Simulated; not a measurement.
Entries from a set of simulations; values are calculated unless marked as measured.

### Current across vacuum gaps: Pd(110) / 4.0 Å vacuum / Pd(110) and others

The cell holds 34 atoms: 34 Pd. Cell: a = 2.751 Å, b = 3.890 Å, c = 62.008 Å, α = 90.0°, β = 90.0°, γ = 90.0°. It derives from Pd. Regions: left lead, 17 atoms (17 Pd); right lead, 17 atoms (17 Pd). Vacuum lies along c.

```yaml
method: plane-wave DFT, PBE, PAW files; density and current solved under bias between two reservoirs (Landauer), atoms on ideal sites; PAW set soft_1 (and 2 further levels or steps)
program: unnamed code
settings_of_one_run: cutoff 420 eV, 7×5×1 k-mesh, Fermi-Dirac occupations, smearing width 0.1 eV, left face Pd(110), right face Pd(110), gap 4 A, plane to plane, PAW set soft 1
cost: 2 runs, 1.8 h in all on 4 threads of Arm Neoverse V1, shared host (the runs of this entry)
notes: The program’s warnings: xc potential rough in thin density. That is far under a work function; overlap of the surface potentials can’t be assumed to explain it, and resonant states of the two faces may carry the current. On every other k-point the current at 4 Å differs by up to 1.0 % (at 0.8 V), a sign, though no proof, that the mesh serves.
i_v_at_0p4_v_gap_4_a: 0.2911 G0 per cell
i_v_at_0p4_v_gap_5p5_a: 0.02610 G0 per cell
decay_constant_beta_between_the_two_widest_gaps: 1.61 Å⁻¹
apparent_barrier_2beta_2_8m_from_the_widest_gaps: 2.46 eV
```

Between the two widest gaps the current (at 0.4 V) falls by a factor of 5.0 per ångström (β = 1.6 Å⁻¹), an apparent barrier of 2.5 eV. The gaps are counted from plane to plane of nuclei.

[Logs are printed without paths, hosts, clocks, repeated set-up lines and the standing remarks that a program may print on its own settings, such as how far it seeks lower states.]

[Hosts, paths, dates, database ids (printed as entryN), source tags and the programs' standing remarks are cut or masked in the printed files.]
